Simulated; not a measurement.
# Converging the field response of a CaF2 (111) film, part 3 of 3

Aim: a convergence study of the equivalent conductor thickness of a CaF2 (111) film, with the cost of each setting.

Plane-wave DFT, PBE, built-in PAW (the session's first sound run).

So far, equivalent conductor thickness p/(ε₀AE) (Å): 5.49 in steps 2, 15, 16, 17 and 18.

## Step 19: Single point, box 25.9 Å (run 7)

This step: plane-wave DFT, LDA, built-in PAW.

input.yaml reads:

```yaml
crystal:
  lattice:
    - [3.86080303, 0.0, 0.0]
    - [-1.93040151, 3.3435535, 0.0]
    - [0.0, 0.0, 25.8808311744]
  atoms:
    - { symbol: F, position: [0.66666667, 0.33333333, 0.3477477187] }
    - { symbol: Ca, position: [0.33333333, 0.66666667, 0.378198175] }
    - { symbol: F, position: [0.0, 0.0, 0.4086486312] }
    - { symbol: F, position: [0.33333333, 0.66666667, 0.4695495437] }
    - { symbol: Ca, position: [0.0, 0.0, 0.5] }
    - { symbol: F, position: [0.66666667, 0.33333333, 0.5304504563] }
    - { symbol: F, position: [0.0, 0.0, 0.5913513688] }
    - { symbol: Ca, position: [0.66666667, 0.33333333, 0.621801825] }
    - { symbol: F, position: [0.33333333, 0.66666667, 0.6522522813] }
kpoints:
  mp_grid: { grid: [12, 12, 1] }
hamiltonian:
  xc: lda
scf:
  occupations: { method: fixed }
  convergence: { dr2_threshold: 1.0e-10 }
efield:
  axis: 3
  dipole_correction: true
  ramp_position: 0.97
  ramp_width: 0.06
  amplitude: 0.1
output:
  write_potential: true
  write_density: true
  volumetric_format: npy
```

Launch:

```
dft run input.yaml --threads 4 --pin off --max-ram 6144MiB --backend cpu --events-out ev --progress --plain --runs-dir out
```

Numbers of over 12 decimals in the logs are rounded to 6 here.

Log:

```text
[...]
Crystal: 9 atoms, lattice volume = 334.091 Å³
Basis set: ecut = 420 eV, 6591 PW (Γ)
Bands: 45, of which v1, the nominal top of the filled ones, is band 36 counted from 1 (35 counted from 0)
Symmetry: 6 space group operations
k-points: 19 of 144 (time reversal used)
[...]
k-point 0: bands = [... 32 lower, -4.5735, -4.3955, -4.3019, -4.3019, 2.3005, 2.7969, 3.6117, 3.9435, ... 5 higher]
  k-point 1: bands = [... 32 lower, -4.5810, -4.3732, -4.3117, -4.3092, 2.4215, 2.9122, 3.7071, 4.0170, ... 5 higher]
  k-point 2: bands = [... 32 lower, -4.5810, -4.3565, -4.3409, -4.2789, 2.7464, 3.2319, 3.9574, 4.1940, ... 5 higher]
  k-point 18: bands = [... 32 lower, -4.4265, -4.3856, -4.3145, -4.1331, 3.9657, 4.0895, 4.3084, 4.6151, ... 5 higher]
[key lines of the parts left out:]
SCF converged after 12 iterations
Free energy (F): -10098.795657 eV
Fermi energy:    -4.086391 eV
Dipole field:    D = 0.021393 V/Å  (p = 0.039499 e·Å, saw-weighted, corrected)
```

The job ended after 3.2 s (4 threads of AMD EPYC 9R45, shared host; peak memory 0.81 GiB).

The dipole corresponds to a conductor 5.537 Å thick, +0.89 % from the first choice, at 0.96 times its CPU time.

## Step 20: Single point, box 25.9 Å (run 8)

This step: plane-wave DFT, r2SCAN, built-in PAW.

Changes to input.yaml since step 19:

```diff
@@ -18,3 +18,3 @@
 hamiltonian:
-  xc: lda
+  xc: r2scan
 scf:
```

Log:

```text
[...]
Crystal: 9 atoms, lattice volume = 334.091 Å³
Basis set: ecut = 500 eV, 8429 PW (Γ), exchange–correlation on 120×120×768 points (64 copies of the dense FFT grid, shifted against one another)
Bands: 45, of which v1, the nominal top of the filled ones, is band 36 counted from 1 (35 counted from 0)
Symmetry: 6 space group operations
k-points: 19 of 144 (time reversal used)
[...]
k-point 0: bands = [... 32 lower, -4.6734, -4.4749, -4.3840, -4.3840, 2.9960, 3.5511, 3.8915, 4.5383, ... 5 higher]
  k-point 1: bands = [... 32 lower, -4.6802, -4.4545, -4.3933, -4.3903, 3.1039, 3.6653, 3.9896, 4.6252, ... 5 higher]
  k-point 2: bands = [... 32 lower, -4.6826, -4.4373, -4.4212, -4.3635, 3.4039, 3.9808, 4.2781, 4.8161, ... 5 higher]
  k-point 18: bands = [... 32 lower, -4.5303, -4.4622, -4.3928, -4.2215, 4.7319, 4.8672, 5.0999, 5.4279, ... 5 higher]
[key lines of the parts left out:]
SCF converged after 11 iterations
Free energy (F): -10343.542012 eV
Fermi energy:    -4.179496 eV
Dipole field:    D = 0.020409 V/Å  (p = 0.037682 e·Å, saw-weighted, corrected)
```

The job ended after 6.8 s (4 threads; peak memory 1.5 GiB).

The dipole corresponds to a conductor 5.282 Å thick, -3.75 % from the first choice, at 2.0 times its CPU time.

## Step 21: Run, box 25.9 Å (run 8)

This step: plane-wave DFT, PBE, norm-conserving.

Changes to input.yaml since step 20:

```diff
@@ -18,3 +18,4 @@
 hamiltonian:
-  xc: r2scan
+  xc: pbe
+  pseudopotentials: { kind: nc }
 scf:
```

Log:

```text
[...]
Crystal: 9 atoms, lattice volume = 334.091 Å³
Basis set: ecut = 1320 eV, 36513 PW (Γ)
Bands: 45, of which v1, the nominal top of the filled ones, is band 36 counted from 1 (35 counted from 0)
Symmetry: 6 space group operations
k-points: 19 of 144 (time reversal used)
[...]
k-point 0: bands = [... 32 lower, -4.1621, -3.9801, -3.8871, -3.8871, 2.6471, 3.1826, 3.8736, 4.3641, ... 5 higher]
  k-point 1: bands = [... 32 lower, -4.1692, -3.9574, -3.8966, -3.8954, 2.7529, 3.2921, 3.9747, 4.4555, ... 5 higher]
  k-point 2: bands = [... 32 lower, -4.1730, -3.9393, -3.9250, -3.8683, 3.0472, 3.5948, 4.2693, 4.6528, ... 5 higher]
  k-point 18: bands = [... 32 lower, -4.0200, -3.9663, -3.8975, -3.7232, 4.5817, 4.6992, 4.8261, 5.0457, ... 5 higher]
[key lines of the parts left out:]
SCF converged after 12 iterations
Free energy (F): -7279.924744 eV
Fermi energy:    -3.678430 eV
Dipole field:    D = 0.021188 V/Å  (p = 0.039119 e·Å, saw-weighted, corrected)
```

Wall time 22 s (4 threads); peak memory 3 GiB; 84 s of CPU time.

The dipole corresponds to a conductor 5.484 Å thick, -0.08 % from the first choice, at 6.5 times its CPU time.

## Step 22: Run, box 25.9 Å (run 9)

This step: plane-wave DFT, PBE, JTH PAW.

Changes to input.yaml since step 21:

```diff
@@ -19,3 +19,3 @@
   xc: pbe
-  pseudopotentials: { kind: nc }
+  pseudopotentials: { kind: paw, source: jth }
 scf:
```

Log:

```text
[...]
k-point 0: bands = [... 32 lower, -4.1799, -3.9988, -3.9044, -3.9044, 2.6342, 3.1701, 3.8582, 4.3498, ... 5 higher]
  k-point 1: bands = [... 32 lower, -4.1870, -3.9759, -3.9138, -3.9129, 2.7401, 3.2798, 3.9593, 4.4416, ... 5 higher]
  k-point 2: bands = [... 32 lower, -4.1921, -3.9569, -3.9422, -3.8869, 3.0346, 3.5828, 4.2539, 4.6412, ... 5 higher]
  k-point 18: bands = [... 32 lower, -4.0389, -3.9839, -3.9150, -3.7419, 4.5739, 4.6915, 4.8191, 5.0381, ... 5 higher]
[key lines of the parts left out:]
SCF converged after 12 iterations
Free energy (F): -10318.185264 eV
Fermi energy:    -3.697163 eV
Dipole field:    D = 0.021160 V/Å  (p = 0.039068 e·Å, saw-weighted, corrected)
```

Wall time 22 s (4 threads); peak memory 3.8 GiB.

The dipole corresponds to a conductor 5.476 Å thick, -0.21 % from the first choice, at 6.8 times its CPU time.

## Step 23: The series together

Times are for 4 threads of AMD EPYC 9R45, shared host. The runs compared:

```
no.                         setting  equivalent conductor thickness p/(ε₀AE) (Å)    time  memory (GiB)
  1                    first choice                                        5.488   3.4 s          0.82
  2                   cutoff 250 eV                                        5.444   1.7 s          0.53
  3                   cutoff 330 eV                                        5.481   2.3 s          0.67
  4                   cutoff 600 eV                                        5.489   5.6 s           1.2
  5                        mesh 1x1                                        5.820  0.46 s          0.38
  6                        mesh 2x2                                        5.494  0.61 s          0.50
  7                        mesh 6x6                                        5.488   1.5 s          0.67
  8                      mesh 24x24                                        5.488   9.8 s           1.3
  9                     vacuum 10 Å                                        5.488   2.1 s          0.67
 10                     vacuum 14 Å                                        5.489   2.7 s          0.75
 11                     vacuum 26 Å                                        5.487   4.2 s          0.96
 12                 field 0.005 V/Å                                        5.488   3.1 s          0.79
 13                  field 0.03 V/Å                                        5.488   3.2 s          0.81
 14                   field 0.3 V/Å                                        5.490   3.4 s          0.82
 15          SCF threshold 1e-04 eV                                        5.486   2.9 s          0.81
 16          SCF threshold 1e-06 eV                                        5.488     3 s          0.82
 17          SCF threshold 1e-08 eV                                        5.488   3.1 s          0.82
 18        LDA, built-in PAW (420 eV)                                        5.537   3.2 s          0.81
 19     r2SCAN, built-in PAW (500 eV)                                        5.282   6.8 s           1.5
 20  PBE, norm-conserving (1320 eV)                                        5.484    22 s           3.0
 21          PBE, JTH PAW (1500 eV)                                        5.476    22 s           3.8
```

## Step 24: Results

```yaml
equivalent_conductor_thickness_first_choice: 5.488 Å
equivalent_conductor_thickness_cutoff_600_ev: 5.489 Å
equivalent_conductor_thickness_mesh_1x1: 5.820 Å
equivalent_conductor_thickness_vacuum_26_a: 5.487 Å
equivalent_conductor_thickness_lda_dft_paw_420_ev: 5.537 Å
equivalent_conductor_thickness_r2scan_dft_paw_500_ev: 5.282 Å
```

What this shows: The first choice gives 5.49 Å. Numerical settings off by more than 1 % against it: mesh 1x1 (+6.0 %). The cheapest single change that stays within 0.5 % is mesh 2x2, at 15 % of the CPU time. Functionals and files move it by +0.9 % (LDA, built-in PAW (420 eV)), -3.8 % (r2SCAN, built-in PAW (500 eV)), -0.1 % (PBE, norm-conserving (1320 eV)) and -0.2 % (PBE, JTH PAW (1500 eV)). The film is symmetric and its atoms are held, so the dipole is the electronic response to the field alone. Times of a few seconds on a shared host rank the settings only roughly. In 1 run of the series (cutoff 250 eV) the program warns that electrons reach the sawtooth's ramp, which makes dipole and work function less sure.

[Logs are printed without paths, hosts, clocks, repeated set-up lines and the standing remarks that a program may print on its own settings, such as how far it seeks lower states.]

[Hosts, paths, dates, database ids (printed as entryN), source tags and the programs' standing remarks are cut or masked in the printed files.]

[Maps of the electrostatic potential energy from the program leave out the sawtooth potential of an applied field or a dipole correction, so their vacuum need not be flat; planar profiles and work functions include it.]
